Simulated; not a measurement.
# I(V) of Pt(111) + 3 layers Os(0001) / 5.0 Å vacuum / Pt(111)

Aim: the current through Pt(111) + 3 layers Os(0001) / 5.0 Å vacuum / Pt(111) against voltage, with the density solved under bias.

Method: plane-wave DFT, PBE, PAW files; density and current solved under bias between two reservoirs (Landauer), atoms on ideal sites; PAW set soft_1.

## (1) Starting point

The cell holds 25 atoms: 22 Pt and 3 Os. Cell: a = 2.773 Å, b = 2.773 Å, c = 70.666 Å, α = 90.0°, β = 90.0°, γ = 120.0°. It derives from Pt and Os. Regions: left lead, 14 atoms (11 Pt and 3 Os); right lead, 11 atoms (11 Pt). Vacuum lies along c.

## (2) The bias sweep

The density is solved on a 8×8 mesh with one point along the slab's normal, since vacuum closes the cell; the transmission takes a finer 18×18 mesh, because tunnelling weighs small parts of the zone. The current is taken at 300 K, and the energy step of 0.036 eV resolves that Fermi function; the density is filled with the wider smearing of 0.1 eV, which the coarser mesh needs. The outer part of each lead acts as a reservoir. Both signs of the bias are run because the two electrodes differ.

The input, input.yaml:

```yaml
crystal:
  lattice:
    - [2.7731313745, 0.0, 0.0]
    - [-1.3865656872, 2.4016022183, 0.0]
    - [0.0, 0.0, 70.6658688357]
  atoms:
    - { symbol: Pt, position: [0.0, 0.0, 0.0990577221] }
    - { symbol: Pt, position: [0.3333333333, 0.6666666667, 0.1310993898] }
    - { symbol: Pt, position: [0.6666666667, 0.3333333333, 0.1631410575] }
    - { symbol: Pt, position: [0.0, 0.0, 0.1951827252] }
    - { symbol: Pt, position: [0.3333333333, 0.6666666667, 0.2272243929] }
    - { symbol: Pt, position: [0.6666666667, 0.3333333333, 0.2592660606] }
    - { symbol: Pt, position: [0.0, 0.0, 0.2913077282] }
    - { symbol: Pt, position: [0.3333333333, 0.6666666667, 0.3233493959] }
    - { symbol: Pt, position: [0.6666666667, 0.3333333333, 0.3553910636] }
    - { symbol: Pt, position: [0.0, 0.0, 0.3874327313] }
    - { symbol: Pt, position: [0.3333333333, 0.6666666667, 0.419474399] }
    - { symbol: Os, position: [0.6666666667, 0.3333333333, 0.4503502033] }
    - { symbol: Os, position: [0.3333333333, 0.6666666667, 0.4800601443] }
    - { symbol: Os, position: [0.6666666667, 0.3333333333, 0.5097700852] }
    - { symbol: Pt, position: [0.0, 0.0, 0.580525601] }
    - { symbol: Pt, position: [0.3333333333, 0.6666666667, 0.6125672687] }
    - { symbol: Pt, position: [0.6666666667, 0.3333333333, 0.6446089364] }
    - { symbol: Pt, position: [0.0, 0.0, 0.6766506041] }
    - { symbol: Pt, position: [0.3333333333, 0.6666666667, 0.7086922718] }
    - { symbol: Pt, position: [0.6666666667, 0.3333333333, 0.7407339394] }
    - { symbol: Pt, position: [0.0, 0.0, 0.7727756071] }
    - { symbol: Pt, position: [0.3333333333, 0.6666666667, 0.8048172748] }
    - { symbol: Pt, position: [0.6666666667, 0.3333333333, 0.8368589425] }
    - { symbol: Pt, position: [0.0, 0.0, 0.8689006102] }
    - { symbol: Pt, position: [0.3333333333, 0.6666666667, 0.9009422779] }
kpoints:
  mp_grid: { grid: [8, 8, 1] }
hamiltonian:
  xc: pbe
  pseudopotentials: { kind: paw, paw: { folder: soft_1 } }
scf:
  occupations: { method: fermi_dirac, width: 0.1 }
  max_iter: 80
output:
  current_voltage:
    leads: [[4, 5], [18, 19]]
    bias: [0.5, -0.5, 1.0, -1.0]
    kmesh: [18, 18]
    de: 0.036
    electrode_ends: [13, 14]
  write_potential: true
  write_density: true
  volumetric_format: npy
  elf: true
```

Run with:

```console
dft run input.yaml --threads 4 --pin off --max-ram 15360MiB --backend cpu --events-out ev --progress --plain --runs-dir out
```

Numbers of over 12 decimals in the logs are rounded to 6 here.

The program printed:

```text
Engine: dft, aarch64-unknown-linux-gnu
Pseudopotentials: kind: paw
Pseudopotential: Pt, paw, valence charge 18, recommended cutoff 420 eV (normal), soft_1/Pt.paw
Pseudopotential: Os, paw, valence charge 16, recommended cutoff 420 eV (normal), soft_1/Os.paw
Functional definition: PBE
  parameter kappa = 0.804
  parameter beta = 0.066725
  exchange = pbe_x(kappa = kappa, mu = beta*pi^2/3)
  correlation = pbe_c(beta = beta)
Crystal: 25 atoms, lattice volume = 470.632 Å³
Basis set: ecut = 420 eV, 9249 PW (Γ)
Bands: 267, of which v1, the nominal top of the filled ones, is band 222 counted from 1 (221 counted from 0)
Symmetry: 6 space group operations
Space group: P3m1 (ITA 156), of the structure as read, at distance tolerance 7.8e-5 Å
k-points: 10 of 64 (time reversal used)
Non-local potential: Pt, projectors of the file, l = 0: 3, l = 1: 2, l = 2: 2, l = 3: 1
Non-local potential: Os, projectors of the file, l = 0: 3, l = 1: 2, l = 2: 2, l = 3: 1
PAW form: soft (Blöchl's): semilocal exchange-correlation on the pseudo side does not see the compensation charge
PAW one-centre angular grid: Pt, 590 points (default); XC on 64 Gauss nodes
PAW one-centre angular grid: Os, 590 points (default); XC on 64 Gauss nodes
Initial wavefunctions: pseudopotential atomic-orbital guess
Functional: x = pbe(κ = 0.804, μ = 0.219515), c = pbe(β = 0.066725)
SCF iter   1: F=—  HF=-309712.147149 eV  |F-HF|=—  |Δ(HF+E_count)|=         —  Δρ=1.10e-1  dr2=2.80e3  ethr=3.10e-3  ⟨swp⟩=6.1  Hψ=9757  notcnv=0  defer=91
preconditioner: auto → LDOS  [metal: Δε(μ)=0.004 eV  Ē_g=7.800 eV  σ=0.100 eV  W_gap=0.01  n_scr=150 (ndim 8)  ℏωp=26.7 eV  f_vac=0.183  D(μ)=39.85/eV (n_scr^D=478)  β→1.0]
SCF iter   2: F=—  HF=-309705.560169 eV  |F-HF|=—  |Δ(HF+E_count)|=    6.59e0  Δρ=6.94e-2  dr2=3.27e1  ethr=3.10e-3  ⟨swp⟩=3.0  Hψ=6016  notcnv=0  defer=171
SCF iter   3: F=—  HF=-309699.383606 eV  |F-HF|=—  |Δ(HF+E_count)|=    6.18e0  Δρ=2.31e-2  dr2=3.71e0  ethr=3.10e-3  ⟨swp⟩=2.6  Hψ=5501  notcnv=0  defer=190
SCF iter   4: F=—  HF=-309698.466890 eV  |F-HF|=—  |Δ(HF+E_count)|=   9.17e-1  Δρ=4.20e-3  dr2=4.38e-1  ethr=8.35e-4  ⟨swp⟩=3.1  Hψ=4936  notcnv=0  defer=183
SCF iter   5: F=—  HF=-309698.463077 eV  |F-HF|=—  |Δ(HF+E_count)|=   3.81e-3  Δρ=2.06e-3  dr2=7.40e-2  ethr=9.85e-5  ⟨swp⟩=2.4  Hψ=4330  notcnv=0  defer=183
SCF iter   6: F=—  HF=-309698.456005 eV  |F-HF|=—  |Δ(HF+E_count)|=   7.07e-3  Δρ=6.44e-4  dr2=1.43e-2  ethr=1.67e-5  ⟨swp⟩=2.6  Hψ=4070  notcnv=0  defer=183
SCF iter   7: F=—  HF=-309698.455864 eV  |F-HF|=—  |Δ(HF+E_count)|=   1.41e-4  Δρ=3.36e-4  dr2=2.66e-3  ethr=3.23e-6  ⟨swp⟩=1.6  Hψ=2923  notcnv=0  defer=183
SCF iter   8: F=—  HF=-309698.455806 eV  |F-HF|=—  |Δ(HF+E_count)|=   5.78e-5  Δρ=1.18e-4  dr2=4.31e-4  ethr=6.00e-7  ⟨swp⟩=2.0  Hψ=3203  notcnv=0  defer=183
SCF iter   9: F=—  HF=-309698.455802 eV  |F-HF|=—  |Δ(HF+E_count)|=   4.18e-6  Δρ=5.49e-5  dr2=8.06e-5  ethr=9.70e-8  ⟨swp⟩=2.0  Hψ=3278  notcnv=0  defer=183
SCF iter  10: F=—  HF=-309698.456381 eV  |F-HF|=—  |Δ(HF+E_count)|=   5.79e-4  Δρ=1.78e-5  dr2=8.20e-6  ethr=1.82e-8  ⟨swp⟩=2.0  Hψ=3232  notcnv=0  defer=183
SCF iter  11: F=—  HF=-309698.456381 eV  |F-HF|=—  |Δ(HF+E_count)|=   2.90e-7  Δρ=1.02e-5  dr2=1.67e-6  ethr=1.85e-9  ⟨swp⟩=2.1  Hψ=3601  notcnv=0  defer=183
SCF iter  12: F=—  HF=-309698.456381 eV  |F-HF|=—  |Δ(HF+E_count)|=   4.87e-8  Δρ=4.27e-6  dr2=4.24e-7  ethr=3.76e-10  ⟨swp⟩=2.2  Hψ=3661  notcnv=0  defer=183
SCF iter  13: F=-309698.456381 eV  HF=-309698.456381 eV  |F-HF|=7.53e-8  |Δ(HF+E_count)|=   1.76e-8  Δρ=1.97e-6  dr2=7.80e-8  ethr=2.25e-11  ⟨swp⟩=11.8  Hψ=11156  notcnv=0
SCF 1 converged in 13 iterations: F = -309698.456381 eV  dr2 = 7.80e-8
  greatest PAW one-centre occupation: 1.000 electrons in one spin orbital (limit 2), on the Pt atom at site 10 (counted from 0), in its partial waves of l = 0
bias +0 V, iteration  1: dr2 1.50e-1 eV, mean Fermi level 17.6405 eV
bias +0 V, iteration  2: dr2 8.14e-3 eV, mean Fermi level 17.6380 eV
bias +0 V, iteration  3: dr2 2.67e-3 eV, mean Fermi level 17.6405 eV
bias +0 V, iteration  4: dr2 5.25e-4 eV, mean Fermi level 17.6412 eV
bias +0 V, iteration  5: dr2 1.86e-4 eV, mean Fermi level 17.6422 eV
bias +0 V, iteration  6: dr2 2.84e-5 eV, mean Fermi level 17.6420 eV
bias +0 V, iteration  7: dr2 2.00e-5 eV, mean Fermi level 17.6419 eV
bias +0 V, iteration  8: dr2 6.50e-7 eV, mean Fermi level 17.6417 eV
bias +0 V, iteration  9: dr2 3.86e-7 eV, mean Fermi level 17.6418 eV
bias +0 V, iteration 10: dr2 5.49e-8 eV, mean Fermi level 17.6418 eV
bias +0.5 V, iteration  1: dr2 2.53e3 eV, mean Fermi level 17.6612 eV
bias +0.5 V, iteration  2: dr2 1.37e2 eV, mean Fermi level 17.6296 eV
bias +0.5 V, iteration  3: dr2 5.48e0 eV, mean Fermi level 17.6208 eV
bias +0.5 V, iteration  4: dr2 1.73e-1 eV, mean Fermi level 17.6223 eV
bias +0.5 V, iteration  5: dr2 1.99e-3 eV, mean Fermi level 17.6227 eV
bias +0.5 V, iteration  6: dr2 6.15e-4 eV, mean Fermi level 17.6227 eV
bias +0.5 V, iteration  7: dr2 9.50e-5 eV, mean Fermi level 17.6227 eV
bias +0.5 V, iteration  8: dr2 6.80e-5 eV, mean Fermi level 17.6226 eV
bias +0.5 V, iteration  9: dr2 9.39e-6 eV, mean Fermi level 17.6227 eV
bias +0.5 V, iteration 10: dr2 6.60e-7 eV, mean Fermi level 17.6227 eV
bias +0.5 V, iteration 11: dr2 1.32e-7 eV, mean Fermi level 17.6227 eV
bias +0.5 V, iteration 12: dr2 3.24e-8 eV, mean Fermi level 17.6226 eV
bias -0.5 V, iteration  1: dr2 4.40e-2 eV, mean Fermi level 17.6603 eV
bias -0.5 V, iteration  2: dr2 4.51e-3 eV, mean Fermi level 17.6645 eV
[...]
bias -1 V, iteration  6: dr2 3.50e-5 eV, mean Fermi level 17.6858 eV
bias -1 V, iteration  7: dr2 1.49e-4 eV, mean Fermi level 17.6856 eV
bias -1 V, iteration  8: dr2 2.92e-5 eV, mean Fermi level 17.6857 eV
bias -1 V, iteration  9: dr2 6.94e-6 eV, mean Fermi level 17.6858 eV
bias -1 V, iteration 10: dr2 3.00e-6 eV, mean Fermi level 17.6858 eV
bias -1 V, iteration 11: dr2 1.12e-6 eV, mean Fermi level 17.6858 eV
bias -1 V, iteration 12: dr2 7.22e-7 eV, mean Fermi level 17.6858 eV
bias -1 V, iteration 13: dr2 5.04e-8 eV, mean Fermi level 17.6858 eV
transmission: 194 of 1924 steps passed
transmission: 387 of 1924 steps passed
[...]
transmission: 1924 of 1924 steps passed
WARN: The output density's exchange-correlation potential varies sharply where the density is thin. Do not read a vacuum level from v_tot or v_xc, or from such a field of the output density. On a cell that repeats whose density bears no net charge and no dipole along the vacuum's axis use v_es (v_loc + v_h of the components); under efield.dipole_correction with no amplitude use v_es + v_field, which holds any externa [...]
SCF converged after 13 iterations
Free energy (F): -309698.456381 eV
Harris-Foulkes:  -309698.456381 eV  (|F-HF|=7.53e-8)
Internal energy: -309697.107001 eV  (E = F + TS)
E sigma→0 (E₀):  -309697.781691 eV
Entropy (-TS):   -1.349380 eV (-53.975 meV/atom)
Fermi energy:    17.636530 eV
--- Per-component energies (eV) ---
  E_band       = -5661.945806
  E_kinetic    = 14606.230368
  E_local      = -746039.870773  (includes V_loc(G=0)·N_el)
  E_nonlocal   = 5073.553757
  E_hartree    = 367570.528377
  E_xc         = -5811.984113
  E_vxc        = -6708.032595  (∫ρ·V_xc dr)
  E_paw        = -235786.422661  (= ΣΔE_a)
  E_vpaw       = -7734.852614  (= ΣTr[D̂ρ^β])
  E_aug_tail   = 0.026211  (compensation charges beyond the density's cutoff)
  E_ewald      = 290690.831832
  E_smearing   = -1.349380  (= −TS)
  E_closure    = 0.000000  (closes the sum)
  Σ components = -309698.456381   (vs F -309698.456381, Δ=0.00e0)
--- Band table (eV; the first three rows and the last of 10) ---
  k-point 0: bands = [... 218 lower, 16.4157, 16.4157, 16.5150, 16.5150, 16.5351, 16.7258, 16.7258, 16.8039, ... 41 higher]
  k-point 1: bands = [... 218 lower, 16.2930, 16.3406, 16.3590, 16.4791, 16.5418, 16.5765, 16.6477, 16.7615, ... 41 higher]
  k-point 2: bands = [... 218 lower, 16.6711, 16.6854, 16.7050, 16.7459, 16.8480, 16.9733, 17.1239, 17.1313, ... 41 higher]
  k-point 9: bands = [... 218 lower, 17.6727, 17.6902, 17.6912, 18.5815, 18.7430, 18.9904, 19.5048, 21.5417, ... 41 higher]
--- Current–voltage curve ---
  leads      : [4, 5] from 7.00 to 29.64 and [18, 19] from 41.02 to 63.67 Å, reservoirs outside 21.41 and 49.26
  electrodes : end at 36.02 and 41.02 Å
  density    : 284 bands, filled at a thermal energy of 1.000e-1 eV; current at 300 K
  bias (V)   current (A)   every other point   every other energy   edges, levels   drop (V)   electrons moved   misfit (meV)   iterations
        +0      0.0000e0            0.0000e0             0.0000e0        0.0000e0     +0.000            0.00e0           34.9   10
      +0.5     3.3566e-6           3.3043e-6            3.3789e-6       6.8818e-9     +0.491           6.91e-3           35.4   12
      -0.5    -3.2145e-6          -2.6279e-6           -3.2082e-6       1.8978e-8     -0.490          -6.84e-3           35.0   10
        +1     6.4773e-6           6.0562e-6            6.4931e-6      8.1666e-10     +0.980           1.31e-2           35.9   12
        -1    -4.9955e-6          -4.8686e-6           -4.9926e-6       3.3357e-9     -0.983          -1.44e-2           34.9   13
  At 0 V the conductance is 7.4991e-6 S, 1.1260e14 S/m².
```

Elapsed: 15 min, on 4 threads of Arm Neoverse V2, shared host; peak memory 3.6 GiB; 54 min of CPU time.

In the SCF lines HF is the Harris–Foulkes energy and dr2 the Hartree energy of the density residual, in eV; the loop may stop once dr2 is under the threshold and the program's other checks hold. Hψ counts applications of the Hamiltonian.

This step gave:

```yaml
free_energy: -309698.4564 eV
energy_at_zero_smearing: -309697.7817 eV
fermi_energy: 17.64 eV
conductance_at_0_v: 1.13e14 S/m²
conductance_at_0_v_per_cell: 0.09679 G₀
current_at_0p5_v: 3.36e-6 A
voltage_drop_at_0p5_v: 0.4910 V
current_at_minus_0p5_v: -3.21e-6 A
voltage_drop_at_minus_0p5_v: -0.4897 V
current_at_1_v: 6.48e-6 A
voltage_drop_at_1_v: 0.9803 V
current_at_minus_1_v: -5.00e-6 A
voltage_drop_at_minus_1_v: -0.9826 V
cell_area: 6.660 Å²
i_v_at_the_lowest_positive_bias_per_cell: 0.08664 G₀
```

Cell area 6.660 Å². Current through one cell, I against bias:

```csv
bias (V),"current through one cell, I (μA)"
-1.000,-5.00
-0.500,-3.21
0.000,0
0.500,3.36
1.000,6.48
```

Curves for up to five of the biases; the window between the two Fermi levels is ±V/2. Transmission per spin, zone mean against energy, zero at the mean Fermi level; read off at these points:

```csv
energy (eV),0 V,0.5 V,-0.5 V,1 V,-1 V
-0.792,-,-,-,0.0528,0.112
-0.720,-,-,-,0.0792,0.102
-0.648,-,-,-,0.0714,0.111
-0.612,-,-,-,0.0670,0.123
-0.540,-,0.0868,0.101,0.0750,0.104
-0.468,-,0.0966,0.0795,0.0696,0.112
-0.396,-,0.100,0.0860,0.0729,0.113
-0.360,-,0.0826,0.110,0.0735,0.126
-0.288,0.0953,0.0763,0.111,0.0776,0.0894
-0.216,0.0997,0.0813,0.106,0.0875,0.0738
-0.144,0.105,0.0857,0.115,0.0760,0.0589
-0.108,0.100,0.0865,0.120,0.0795,0.0578
-0.036,0.109,0.0958,0.0990,0.0708,0.0633
0.000,0.0928,0.0893,0.109,0.0896,0.0735
0.036,0.0912,0.0859,0.0666,0.0863,0.0661
0.108,0.103,0.0903,0.0488,0.0932,0.0502
0.144,0.0893,0.0844,0.0461,0.101,0.0425
0.216,0.0661,0.0898,0.0709,0.0939,0.0587
0.288,0.0421,0.0880,0.0511,0.104,0.0303
0.360,-,0.0856,0.0372,0.0819,0.0201
0.396,-,0.0755,0.0330,0.0745,0.0194
0.468,-,0.0482,0.0422,0.0794,0.0277
0.540,-,0.0407,0.0201,0.0860,0.0285
0.612,-,-,-,0.0684,0.0269
0.648,-,-,-,0.0594,0.0240
0.720,-,-,-,0.0412,0.0237
0.792,-,-,-,0.0389,0.0400
```

The open channels of the leads at 0 V, zone mean by energy, zero at the Fermi level:

```csv
energy (eV),channels left,channels right
-0.288,1.84,1.84
-0.252,1.97,1.97
-0.216,2.06,2.06
-0.180,2.08,2.08
-0.144,2.15,2.04
-0.108,1.91,1.93
-0.072,1.93,1.90
-0.036,1.99,1.91
0.000,1.88,1.84
0.036,1.79,1.79
0.072,1.76,1.72
0.108,1.64,1.60
0.144,1.47,1.44
0.180,1.29,1.23
0.216,1.19,1.16
0.252,1.18,1.21
0.288,1.05,1.05
```

The Hartree potential energy less that at 0 V, planar mean by z:

```csv
z (Å),0.5 V (eV),-0.5 V (eV),1 V (eV),-1 V (eV)
0.0,-0.0205,0.0181,-0.0436,0.0402
2.5,0.0951,-0.0983,0.187,-0.190
5.0,0.206,-0.209,0.410,-0.409
7.5,0.230,-0.227,0.460,-0.455
10.0,0.230,-0.227,0.460,-0.455
12.5,0.229,-0.226,0.458,-0.454
15.0,0.227,-0.224,0.453,-0.449
17.5,0.226,-0.224,0.450,-0.448
20.0,0.225,-0.223,0.449,-0.448
22.5,0.227,-0.225,0.453,-0.451
25.0,0.230,-0.227,0.459,-0.455
27.5,0.229,-0.226,0.457,-0.453
30.0,0.223,-0.221,0.445,-0.444
32.5,0.206,-0.206,0.413,-0.420
35.0,0.195,-0.198,0.392,-0.408
37.5,0.136,-0.153,0.271,-0.321
40.0,-0.246,0.236,-0.474,0.480
42.5,-0.262,0.260,-0.520,0.523
45.0,-0.266,0.265,-0.530,0.534
47.5,-0.267,0.268,-0.533,0.537
50.0,-0.269,0.269,-0.538,0.539
52.5,-0.268,0.270,-0.537,0.541
55.0,-0.267,0.270,-0.534,0.540
57.5,-0.267,0.271,-0.536,0.542
60.0,-0.268,0.271,-0.537,0.543
62.5,-0.268,0.271,-0.538,0.543
65.0,-0.265,0.266,-0.530,0.533
67.5,-0.167,0.166,-0.335,0.333
70.0,-0.0513,0.0491,-0.105,0.102
```

Valence density in the ca plane at fractional y = 0.667, with atoms of Pt and Os within 0.2 Å of it. It is the smooth field of the valence electrons, not physical close to the nuclei.

Values in units of 1e0 e/Å³, 5 rows by 16 columns, each cell a mean:
```
0.4 0.3 1.6 0.6 1.3 0.9 0.3 0.4 0.6 1.3 0.4 0.4 0.5 1.4 0.2 0.0
1.4 0.4 1.0 0.4 0.8 0.6 0.8 1.1 0.5 0.9 0.6 1.2 0.5 1.0 0.2 0.0
7.0 0.8 0.4 0.2 0.3 0.3 3.7 5.4 0.5 0.4 1.8 5.5 0.7 0.4 0.1 0.0
8.6 0.9 0.3 0.2 0.3 0.3 4.6 6.6 0.5 0.4 2.2 6.6 0.8 0.3 0.1 0.0
2.6 0.5 0.7 0.3 0.6 0.5 1.4 2.1 0.5 0.6 0.8 2.2 0.5 0.6 0.2 0.0
```
Columns run along c (16.0 Å, from fractional 0.32 to 0.55 of the cell), rows up along a (2.8 Å). Atoms in or near the plane, at fractional coordinates: Pt at (0.32, 0.33), Pt at (0.42, 0.33), Os at (0.48, 0.33).

Electrostatic potential energy in the ca plane at fractional y = 0.667, with atoms of Pt and Os within 0.2 Å of it. With pseudopotentials it is smooth inside the atoms' cores, unlike the true potential.

Ten even steps from '0' (-55 eV) to '9' (23 eV), each cell a mean:
```
88999855789865689998999865689988898755799999
88999855789865689998899865689988898755799999
66799877899877889876689876788765788867899999
11479988999988998621268988888511378888999999
00169999999999998400038999997200158999999999
00169999999999998400038999997200158999999999
11379998999988998621258988898411378988999999
55789877899877889865689877788755688877899999
```
Columns run along c (16.0 Å, from fractional 0.32 to 0.55 of the cell; values clipped at the 3rd and 97th percentile), rows up along a (2.8 Å). Atoms in or near the plane, at fractional coordinates: Pt at (0.32, 0.33), Pt at (0.42, 0.33), Os at (0.48, 0.33).

ELF in the ca plane at fractional y = 0.667, with atoms of Pt and Os within 0.2 Å of it. It is the smooth field of the valence electrons, not physical close to the nuclei.

Ten even steps from '0' (0.02) to '9' (0.59), each cell a mean:
```
44433577544467643344444367545555555566533200
44433577544467643344443367545555555566533200
66544456543455544456654455555566555455543200
99854444432344444689865544555699855545554310
99963443322234444799974554555898965556765310
99963443322234444799974555555898965556765310
99854444332344444699965544555799855545655310
66544455433455544467655445455566555445543200
```
Columns run along c (16.0 Å, from fractional 0.32 to 0.55 of the cell), rows up along a (2.8 Å). Atoms in or near the plane, at fractional coordinates: Pt at (0.32, 0.33), Pt at (0.42, 0.33), Os at (0.48, 0.33).

The biased cycles converged, and the potential of a lead differs from one period to the next by at most 36 meV, within some hundredths of an eV as wanted.

By hand: at 1 V the transmission averages 0.0834 per spin between −V/2 and V/2, so I ≈ G0 T V = 7.748×10⁻⁵ S × 0.0834 × 1 V = 6.5e-6 A, against 6.5e-6 A from the program's sum.

## (3) Differences of the sweep

This step: plane-wave DFT, PBE, PAW files; density and current solved under bias between two reservoirs (Landauer), differences of the sweep; PAW set soft_1.

The dI/dV by differences by bias:

```csv
bias (V),dI/dV by differences (G0 a cell)
-0.750,0.0460
-0.250,0.0830
0.250,0.0866
0.750,0.0806
```

Rectification, by row:

```csv
|V| (V),I(+V) / |I(-V)|
0.5,1.044
1,1.297
```

## (4) Results

- conductance at 0 V: 1.1e14 S/m²
- current density at -1 V: -7.50e13 A/m²
- current density at -0.5 V: -4.83e13 A/m²
- current density at 0.5 V: 5.04e13 A/m²
- current density at 1 V: 9.73e13 A/m²
- voltage drop at 1 V: 0.980 V

The junction passes 9.7e13 A/m² at 1 V and has a conductance of 1.1e14 S/m² at 0 V. With 0.097 G0 per surface cell the junction lies between tunnelling and contact. 98.0 % of the bias falls between the cuts in the two leads at 1 V, the rest at the reservoirs. From 0.5 to 1 V in size, I/V changes by a factor of 0.96 on the positive branch (near linear) and 0.78 on the negative one (sublinear). At ±1 V the current is 1.3 times larger when the lower lead has the higher Fermi level, and the half mesh gives the same sense (1.2). On every other k-point the current differs by up to 18 % (at -0.5 V), so the mesh isn't converged. Spin-orbit coupling is left out, which matters for Os and Pt. Os(0001) is stretched by 1.4 % in plane to fit Pt(111), at its own atomic volume.

[Logs are printed without paths, hosts, clocks, repeated set-up lines and the standing remarks that a program may print on its own settings, such as how far it seeks lower states.]

[Hosts, paths, dates, database ids (printed as entryN), source tags and the programs' standing remarks are cut or masked in the printed files.]
